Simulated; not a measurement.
# A thicker film of InP (110) from two thinner ones

In a field along its normal an insulating film takes a dipole p. Written as a length, p/(ε₀AE), it should grow by 1 − 1/ε for each ångström added.

**Method.** Plane waves with PAW datasets (the program's set soft_2), PBE; zincblende films relaxed at a bulk in-plane lattice constant near the measured one, then held in weak fields of both signs with a dipole correction (A is the cell's area, E the outer field).

```tsv
run	distance between the outer atoms (Å)	p/(ε₀AE) (Å)
5 units	8.996	10.267
8 units	15.405	16.106
12 units	23.918	?
```

**Question.** What value belongs in the row marked “?”, and how far can the other rows tell?

Two rows fix a line: slope = (16.106 − 10.267) / (15.405 − 8.996) = 0.9111, intercept 2.0706. That slope means ε = 1/(1 − 0.9111) = 11.25. At 23.918 it gives 0.9111 × 23.918 + 2.0706 = 23.862 Å, beyond the rows fitted. Rounding of the rows alone allows about ±0.003 Å there; two rows can't show whether the line holds.

The run itself gives 23.887 Å: a miss of +0.025 Å, or 0.1 % of the value. The length is met to within 1 %, though ε is more sensitive than the length: the two thickest films give ε = 11.63.

**Limits.** This is the electronic response alone. A unit is one step of the cut along the normal (a plane, a pair of planes or a cell), and the layers relax along it, away from their bulk spacing where the functional's lattice constant differs from the one held.

Wall times in the study that this comes from, which may hold more runs than are used here (PBE, InP), all on 8 threads of Arm Neoverse V2, shared host:

| run | atoms | k-mesh | cutoff | runs | wall time |
| --- | --- | --- | --- | --- | --- |
| relaxation of atoms | 10 | 8×6×1 | 420 eV | 3 | 25 to 48 s each |
| SCF | 10 | 8×6×1 | 420 eV | 3 | 12 to 15 s each |
| relaxation of atoms | 16 | 8×6×1 | 420 eV | 1 | 2 min |
| SCF | 16 | 8×6×1 | 420 eV | 3 | 31 to 35 s each |
| relaxation of atoms | 24 | 8×6×1 | 420 eV | 3 | 2.2 to 4.8 min each |
| SCF and DOS | 24 | 8×6×1 | 420 eV | 1 | 67 s |
| SCF | 24 | 8×6×1 | 420 eV | 2 | 73 to 75 s each |
| SCF and bands | 2 | 8×8×8 | 420 eV | 1 | 0.76 s |
| align-bands (post-processing) | 24 | – | – | 1 | 2 s |

[Logs are printed without paths, hosts, clocks, repeated set-up lines and the standing remarks that a program may print on its own settings, such as how far it seeks lower states.]
